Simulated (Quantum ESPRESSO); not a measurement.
# AlP/GaP(110) interfaces: a series in the in-plane cubic lattice constant, part 6 of 10

Wanted: a table for AlP/GaP(110) interfaces against the in-plane cubic lattice constant, and what can be fitted to it.

Quantum ESPRESSO 7.5; plane-wave DFT, LDA, GBRV ultrasoft pseudopotentials.

So far. Step 5 (Relaxing cell and ions, 5.332 Å):  The last row is no step: it is a fresh SCF in the final cell with a new plane-wave basis, +1 meV from the row before.

The structure was built from a prototype and need not be the compound's stable phase.

**11. Relaxing cell and ions, 5.349 Å**

System of this step: AlP, held at a = 5.349 Å in the (110) plane. The structure is orthorhombic, space group Imm2 (No. 44). The conventional cell has a = 3.782 Å, b = 3.860 Å, c = 5.349 Å, α = 90.00°, β = 90.00°, γ = 90.00°. Al has 4 P at 2.32 to 2.35 Å nearest. Nearest to P lie 4 Al at 2.32 to 2.35 Å. Farther neighbours are not listed.

m1.first.relax.in

```
&control
  prefix = 'm1.first.relax'
  outdir = './out'
  pseudo_dir = './pseudo'
  nstep = 70
  forc_conv_thr = 0.0004
  calculation = 'vc-relax'
/
&system
  ibrav = 0
  nat = 4
  ntyp = 2
  ecutwfc = 48
  ecutrho = 240
  occupations = 'smearing'
  smearing = 'fd'
  degauss = 0.002
/
&electrons
  conv_thr = 1e-09
  mixing_beta = 0.4
  electron_maxstep = 120
/
&ions
/
&cell
  cell_dofree = 'z'
  press_conv_thr = 0.4
/
ATOMIC_SPECIES
  Al  26.9815  al_lda_v1.uspp.F.UPF
  P   30.9738  p_lda_v1.5.uspp.F.UPF
CELL_PARAMETERS angstrom
  5.34900000000000 0.00000000000000 0.00000000000000
  0.00000000000000 3.78231417256684 0.00000000000000
  0.00000000000000 0.00000000000000 3.85985161310446
ATOMIC_POSITIONS crystal
  Al  0.000000000000 0.000000000000 0.000000000000
  P   0.250000000000 0.500000000000 0.000000000000
  Al  0.500000000000 0.500000000000 0.500000000000
  P   0.750000000000 0.000000000000 0.500000000000
K_POINTS automatic
  3 4 4 0 0 0
```

On the command line:

```console
$ OMP_NUM_THREADS=1 mpirun -n 4 pw.x -nk 2 -in m1.first.relax.in > m1.first.relax.out
```

The log of the run:

```text
[banner, memory and clock lines left out]
Program PWSCF v.7.5 starts
[...]
Message from routine setup:
[...]
number of electrons       =        16.00
     number of Kohn-Sham states=           12
     kinetic-energy cutoff     =      48.0000  Ry
     charge density cutoff     =     240.0000  Ry
[...]
number of k points=    18  Fermi-Dirac smearing, width (Ry)=  0.0020
[...]
Dense  grid:    33089 G-vectors     FFT dimensions: (  50,  36,  36)
[...]
Starting wfcs are   16 randomized atomic wfcs
[...]
estimated scf accuracy    <       0.19284037 Ry
[...]
estimated scf accuracy    <       0.02779942 Ry
[...]
estimated scf accuracy    <       0.00383297 Ry
[...]
estimated scf accuracy    <       0.00003683 Ry
[...]
estimated scf accuracy    <       0.00000717 Ry
[...]
estimated scf accuracy    <       0.00000028 Ry
[...]
estimated scf accuracy    <       0.00000004 Ry
[...]
estimated scf accuracy    <          8.0E-09 Ry
[...]
the Fermi energy is     5.9857 ev
!    total energy              =     -44.57977486 Ry
     estimated scf accuracy    <          7.3E-10 Ry
     smearing contrib. (-TS)   =      -0.00000000 Ry
     internal energy E=F+TS    =     -44.57977486 Ry
[...]
one-electron contribution =       7.64819763 Ry
     hartree contribution      =       3.58348894 Ry
     xc contribution           =     -20.44994116 Ry
     ewald contribution        =     -35.36152028 Ry
     convergence has been achieved in   9 iterations
[...]
Total force =     0.015314     Total SCF correction =     0.000017
[...]
negative rho (up, down):  2.024E-07 0.000E+00
[...]
estimated scf accuracy    <       0.00000608 Ry
[...]
negative rho (up, down):  5.130E-07 0.000E+00
[...]
estimated scf accuracy    <       0.00000132 Ry
[...]
negative rho (up, down):  6.402E-07 0.000E+00
[...]
estimated scf accuracy    <       0.00000011 Ry
[...]
negative rho (up, down):  6.438E-07 0.000E+00
[...]
estimated scf accuracy    <       0.00000002 Ry
[...]
negative rho (up, down):  6.449E-07 0.000E+00
[...]
the Fermi energy is     5.9667 ev
!    total energy              =     -44.58000071 Ry
     estimated scf accuracy    <          1.6E-10 Ry
     smearing contrib. (-TS)   =      -0.00000000 Ry
     internal energy E=F+TS    =     -44.58000071 Ry
[...]
one-electron contribution =       7.62826751 Ry
     hartree contribution      =       3.58614558 Ry
     xc contribution           =     -20.44656949 Ry
     ewald contribution        =     -35.34784431 Ry
     convergence has been achieved in   5 iterations
     negative rho (up, down):  6.449E-07 0.000E+00
[...]
Total force =     0.009363     Total SCF correction =     0.000009
[...]
negative rho (up, down):  6.449E-07 0.000E+00
[...]
negative rho (up, down):  3.961E-07 0.000E+00
[...]
negative rho (up, down):  6.425E-07 0.000E+00
[...]
estimated scf accuracy    <       0.00000417 Ry
[...]
negative rho (up, down):  9.156E-07 0.000E+00
[...]
estimated scf accuracy    <       0.00000101 Ry
[...]
negative rho (up, down):  1.001E-06 0.000E+00
[...]
estimated scf accuracy    <       0.00000007 Ry
[...]
negative rho (up, down):  1.006E-06 0.000E+00
[...]
estimated scf accuracy    <          9.5E-09 Ry
[...]
negative rho (up, down):  1.009E-06 0.000E+00
[...]
estimated scf accuracy    <          2.7E-10 Ry
[...]
negative rho (up, down):  1.009E-06 0.000E+00
[...]
estimated scf accuracy    <          4.7E-11 Ry
[...]
negative rho (up, down):  1.008E-06 0.000E+00
[...]
the Fermi energy is     5.9460 ev
!    total energy              =     -44.58014108 Ry
     estimated scf accuracy    <          1.3E-11 Ry
     smearing contrib. (-TS)   =      -0.00000000 Ry
     internal energy E=F+TS    =     -44.58014108 Ry
[...]
one-electron contribution =       7.59900829 Ry
     hartree contribution      =       3.59034446 Ry
     xc contribution           =     -20.44194534 Ry
     ewald contribution        =     -35.32754849 Ry
     convergence has been achieved in   7 iterations
     negative rho (up, down):  1.008E-06 0.000E+00
[...]
Total force =     0.004738     Total SCF correction =     0.000004
[...]
negative rho (up, down):  1.008E-06 0.000E+00
[...]
negative rho (up, down):  1.969E-07 0.000E+00
[...]
negative rho (up, down):  4.516E-07 0.000E+00
[...]
estimated scf accuracy    <       0.00000515 Ry
[...]
negative rho (up, down):  7.511E-07 0.000E+00
[...]
estimated scf accuracy    <       0.00000135 Ry
[...]
negative rho (up, down):  8.215E-07 0.000E+00
[...]
estimated scf accuracy    <       0.00000007 Ry
[...]
negative rho (up, down):  8.255E-07 0.000E+00
[...]
estimated scf accuracy    <       0.00000002 Ry
[...]
negative rho (up, down):  8.296E-07 0.000E+00
[...]
estimated scf accuracy    <          9.0E-10 Ry
[...]
negative rho (up, down):  8.294E-07 0.000E+00
[...]
estimated scf accuracy    <          1.1E-10 Ry
[...]
negative rho (up, down):  8.293E-07 0.000E+00
[...]
estimated scf accuracy    <          1.9E-11 Ry
[...]
negative rho (up, down):  8.287E-07 0.000E+00
[...]
the Fermi energy is     5.9192 ev
!    total energy              =     -44.58023221 Ry
     estimated scf accuracy    <          1.1E-11 Ry
     smearing contrib. (-TS)   =      -0.00000000 Ry
     internal energy E=F+TS    =     -44.58023221 Ry
[...]
one-electron contribution =       7.55474761 Ry
     hartree contribution      =       3.59688134 Ry
     xc contribution           =     -20.43512207 Ry
     ewald contribution        =     -35.29673909 Ry
     convergence has been achieved in   8 iterations
     negative rho (up, down):  8.287E-07 0.000E+00
[...]
Total force =     0.000368     Total SCF correction =     0.000004
[...]
negative rho (up, down):  8.287E-07 0.000E+00
[...]
negative rho (up, down):  3.245E-07 0.000E+00
[...]
negative rho (up, down):  4.332E-07 0.000E+00
[...]
estimated scf accuracy    <       0.00000149 Ry
[...]
negative rho (up, down):  5.581E-07 0.000E+00
[...]
estimated scf accuracy    <       0.00000037 Ry
[...]
negative rho (up, down):  5.846E-07 0.000E+00
[...]
estimated scf accuracy    <       0.00000001 Ry
[...]
negative rho (up, down):  5.915E-07 0.000E+00
[...]
estimated scf accuracy    <          8.8E-10 Ry
[...]
negative rho (up, down):  5.927E-07 0.000E+00
[...]
estimated scf accuracy    <          5.3E-11 Ry
[...]
negative rho (up, down):  5.923E-07 0.000E+00
[...]
the Fermi energy is     5.8316 ev
!    total energy              =     -44.58024817 Ry
     estimated scf accuracy    <          5.1E-12 Ry
     smearing contrib. (-TS)   =      -0.00000000 Ry
     internal energy E=F+TS    =     -44.58024817 Ry
[...]
one-electron contribution =       7.52494401 Ry
     hartree contribution      =       3.60141900 Ry
     xc contribution           =     -20.43064926 Ry
     ewald contribution        =     -35.27596192 Ry
     convergence has been achieved in   6 iterations
     negative rho (up, down):  5.923E-07 0.000E+00
[...]
Total force =     0.000969     Total SCF correction =     0.000001
[...]
negative rho (up, down):  5.923E-07 0.000E+00
[...]
negative rho (up, down):  6.102E-07 0.000E+00
[...]
negative rho (up, down):  6.108E-07 0.000E+00
[...]
estimated scf accuracy    <       0.00000013 Ry
[...]
negative rho (up, down):  6.103E-07 0.000E+00
[...]
estimated scf accuracy    <       0.00000002 Ry
[...]
negative rho (up, down):  6.108E-07 0.000E+00
[...]
estimated scf accuracy    <          1.1E-09 Ry
[...]
negative rho (up, down):  6.109E-07 0.000E+00
[...]
estimated scf accuracy    <          2.6E-10 Ry
[...]
negative rho (up, down):  6.110E-07 0.000E+00
[...]
estimated scf accuracy    <          1.2E-11 Ry
[...]
negative rho (up, down):  6.112E-07 0.000E+00
[...]
the Fermi energy is     5.8291 ev
!    total energy              =     -44.58024985 Ry
     estimated scf accuracy    <          3.6E-13 Ry
     smearing contrib. (-TS)   =      -0.00000000 Ry
     internal energy E=F+TS    =     -44.58024985 Ry
[...]
one-electron contribution =       7.51770520 Ry
     hartree contribution      =       3.60259538 Ry
     xc contribution           =     -20.42964040 Ry
     ewald contribution        =     -35.27091003 Ry
     convergence has been achieved in   6 iterations
     negative rho (up, down):  6.112E-07 0.000E+00
[...]
Total force =     0.000568     Total SCF correction =     0.000000
[...]
negative rho (up, down):  6.112E-07 0.000E+00
[...]
negative rho (up, down):  6.889E-07 0.000E+00
[...]
negative rho (up, down):  6.771E-07 0.000E+00
[...]
estimated scf accuracy    <       0.00000007 Ry
[...]
negative rho (up, down):  6.654E-07 0.000E+00
[...]
estimated scf accuracy    <       0.00000001 Ry
[...]
negative rho (up, down):  6.595E-07 0.000E+00
[...]
estimated scf accuracy    <          8.4E-10 Ry
[...]
negative rho (up, down):  6.596E-07 0.000E+00
[...]
estimated scf accuracy    <          1.1E-10 Ry
[...]
negative rho (up, down):  6.593E-07 0.000E+00
[...]
the Fermi energy is     5.8287 ev
!    total energy              =     -44.58025029 Ry
     estimated scf accuracy    <          6.0E-12 Ry
     smearing contrib. (-TS)   =      -0.00000000 Ry
     internal energy E=F+TS    =     -44.58025029 Ry
[...]
one-electron contribution =       7.51462421 Ry
     hartree contribution      =       3.60313393 Ry
     xc contribution           =     -20.42925092 Ry
     ewald contribution        =     -35.26875750 Ry
     convergence has been achieved in   5 iterations
     negative rho (up, down):  6.593E-07 0.000E+00
[...]
Total force =     0.000056     Total SCF correction =     0.000001
[...]
negative rho (up, down):  6.593E-07 0.000E+00
[...]
number of electrons       =        16.00
     number of Kohn-Sham states=           12
     kinetic-energy cutoff     =      48.0000  Ry
     charge density cutoff     =     240.0000  Ry
[...]
number of k points=    18  Fermi-Dirac smearing, width (Ry)=  0.0020
[...]
Dense  grid:    33395 G-vectors     FFT dimensions: (  50,  36,  40)
[...]
Starting wfcs are   16 randomized atomic wfcs
[...]
estimated scf accuracy    <       0.19815965 Ry
[...]
estimated scf accuracy    <       0.02553933 Ry
[...]
estimated scf accuracy    <       0.00373571 Ry
[...]
estimated scf accuracy    <       0.00003781 Ry
[...]
negative rho (up, down):  2.990E-07 0.000E+00
[...]
estimated scf accuracy    <       0.00000765 Ry
[...]
negative rho (up, down):  5.349E-07 0.000E+00
[...]
estimated scf accuracy    <       0.00000277 Ry
[...]
negative rho (up, down):  5.721E-07 0.000E+00
[...]
estimated scf accuracy    <       0.00000012 Ry
[...]
negative rho (up, down):  5.748E-07 0.000E+00
[...]
estimated scf accuracy    <          5.8E-09 Ry
[...]
negative rho (up, down):  5.815E-07 0.000E+00
[...]
estimated scf accuracy    <          7.7E-09 Ry
[...]
negative rho (up, down):  5.813E-07 0.000E+00
[...]
estimated scf accuracy    <          2.3E-10 Ry
[...]
negative rho (up, down):  5.818E-07 0.000E+00
[...]
the Fermi energy is     5.8291 ev
!    total energy              =     -44.58024919 Ry
     estimated scf accuracy    <          5.4E-12 Ry
     smearing contrib. (-TS)   =      -0.00000000 Ry
     internal energy E=F+TS    =     -44.58024919 Ry
[...]
one-electron contribution =       7.51462565 Ry
     hartree contribution      =       3.60313161 Ry
     xc contribution           =     -20.42924895 Ry
     ewald contribution        =     -35.26875750 Ry
     convergence has been achieved in  11 iterations
     negative rho (up, down):  5.818E-07 0.000E+00
[...]
Total force =     0.000058     Total SCF correction =     0.000001
[...]
negative rho (up, down):  5.818E-07 0.000E+00
[...]
```

Elapsed: 24 s, on 4 MPI ranks of Arm Neoverse V1, shared host; peak memory 0.33 GiB; 97 s of CPU time.

Relaxation path:

| step | energy less that of the first step (eV) | largest force (eV/Å) | volume (Å³) |
| --- | --- | --- | --- |
| 1 | 0.0000 | 0.1969 | 78.09 |
| 2 | -0.0031 | 0.1204 | 78.19 |
| 3 | -0.0050 | 0.0609 | 78.34 |
| 4 | -0.0062 | 0.0047 | 78.55 |
| 5 | -0.0064 | 0.0125 | 78.69 |
| 6 | -0.0065 | 0.0073 | 78.73 |
| 7 | -0.0065 | 0.0007 | 78.74 |
| 8 | -0.0065 | 0.0007 | 78.74 |

| cell as run | before | after | change |
| --- | --- | --- | --- |
| a (Å) | 5.349 | 5.349 | +0.0 % |
| b (Å) | 3.782 | 3.782 | +0.0 % |
| c (Å) | 3.860 | 3.892 | +0.8 % |
| volume (Å³/atom) | 19.52 | 19.69 | +0.8 % |

The atoms that moved most (Å, as changes of fractional coordinates times the final cell):

| atom | dx | dy | dz | length |
| --- | --- | --- | --- | --- |
| P4 | 0.013 | 0.000 | 0.000 | 0.013 |
| Al1 | -0.013 | 0.000 | 0.000 | 0.013 |
| Al3 | -0.013 | 0.000 | 0.000 | 0.013 |
| P2 | 0.013 | 0.000 | 0.000 | 0.013 |

The relaxed structure:

```cif
data_structure
_symmetry_space_group_name_H-M 'P 1'
_symmetry_Int_Tables_number 1
_cell_length_a 5.3490
_cell_length_b 3.7823
_cell_length_c 3.8920
_cell_angle_alpha 90.000
_cell_angle_beta 90.000
_cell_angle_gamma 90.000
_cell_volume 78.74
loop_
_atom_site_label
_atom_site_type_symbol
_atom_site_fract_x
_atom_site_fract_y
_atom_site_fract_z
_atom_site_occupancy
Al1 Al 0.99765 0.00000 0.00000 1
P2 P 0.25235 0.50000 0.00000 1
Al3 Al 0.49765 0.50000 0.50000 1
P4 P 0.75235 0.00000 0.50000 1
```

 The last row is no step: it is a fresh SCF in the final cell with a new plane-wave basis, +0 meV from the row before.

This step gave:

```
free energy  : -606.5452 eV
Fermi energy : 5.829 eV
```

**12. Self-consistent run, 5.349 Å**

m1.first.bulk.in

```
&control
  prefix = 'm1.first.bulk'
  outdir = './out'
  pseudo_dir = './pseudo'
  calculation = 'scf'
  tprnfor = .true.
/
&system
  ibrav = 0
  nat = 4
  ntyp = 2
  ecutwfc = 40
  ecutrho = 200
  occupations = 'smearing'
  smearing = 'fd'
  degauss = 0.002
  nbnd = 12
/
&electrons
  conv_thr = 1e-09
  mixing_beta = 0.4
  electron_maxstep = 120
/
ATOMIC_SPECIES
  Al  26.9815  al_lda_v1.uspp.F.UPF
  P   30.9738  p_lda_v1.5.uspp.F.UPF
CELL_PARAMETERS angstrom
  5.34900000000000 0.00000000000000 0.00000000000000
  0.00000000000000 3.78231417300000 0.00000000000000
  0.00000000000000 0.00000000000000 3.89197372100000
ATOMIC_POSITIONS crystal
  Al  -0.002353314100 0.000000000000 0.000000000000
  P   0.252353310300 0.500000000000 0.000000000000
  Al  0.497646688200 0.500000000000 0.500000000000
  P   0.752353315600 0.000000000000 0.500000000000
K_POINTS automatic
  6 8 8 0 0 0
```

On the command line:

```console
$ OMP_NUM_THREADS=1 mpirun -n 4 pw.x -nk 4 -in m1.first.bulk.in > m1.first.bulk.out
```

The log of the run:

```text
[banner, memory and clock lines left out]
Program PWSCF v.7.5 starts
[...]
Message from routine setup:
[...]
number of electrons       =        16.00
     number of Kohn-Sham states=           12
     kinetic-energy cutoff     =      40.0000  Ry
     charge density cutoff     =     200.0000  Ry
[...]
number of k points=   100  Fermi-Dirac smearing, width (Ry)=  0.0020
[...]
Dense  grid:    25397 G-vectors     FFT dimensions: (  45,  36,  36)
[...]
Starting wfcs are   16 randomized atomic wfcs
[...]
estimated scf accuracy    <       0.18841212 Ry
[...]
estimated scf accuracy    <       0.02666589 Ry
[...]
estimated scf accuracy    <       0.00379697 Ry
[...]
estimated scf accuracy    <       0.00003379 Ry
[...]
estimated scf accuracy    <       0.00000652 Ry
[...]
estimated scf accuracy    <       0.00000046 Ry
[...]
estimated scf accuracy    <       0.00000017 Ry
[...]
estimated scf accuracy    <          8.1E-09 Ry
[...]
the Fermi energy is     5.8949 ev
!    total energy              =     -44.58518085 Ry
     estimated scf accuracy    <          8.8E-10 Ry
     smearing contrib. (-TS)   =      -0.00000000 Ry
     internal energy E=F+TS    =     -44.58518085 Ry
[...]
one-electron contribution =       7.51838330 Ry
     hartree contribution      =       3.58997387 Ry
     xc contribution           =     -20.42478051 Ry
     ewald contribution        =     -35.26875751 Ry
     convergence has been achieved in   9 iterations
[...]
Total force =     0.000131     Total SCF correction =     0.000015
[...]
```

Elapsed: 13 s, on 4 MPI ranks; peak memory 0.33 GiB.

Numbers from this step:

```
free energy                          : -606.6123 eV
Fermi energy                         : 5.895 eV
valence top, on the run's zero       : 5.257 eV
conduction bottom, on the run's zero : 6.433 eV
gap by band count                    : 1.175 eV
```

[end of part 6 of 10]

[Logs are printed without paths, hosts, clocks, repeated set-up lines and the standing remarks that a program may print on its own settings, such as how far it seeks lower states.]

[Hosts, paths, dates, database ids (printed as entryN), source tags and the programs' standing remarks are cut or masked in the printed files.]

[Maps of the electrostatic potential energy from the unnamed code leave out the sawtooth potential of an applied field or a dipole correction, so their vacuum need not be flat; planar profiles and work functions include it.]
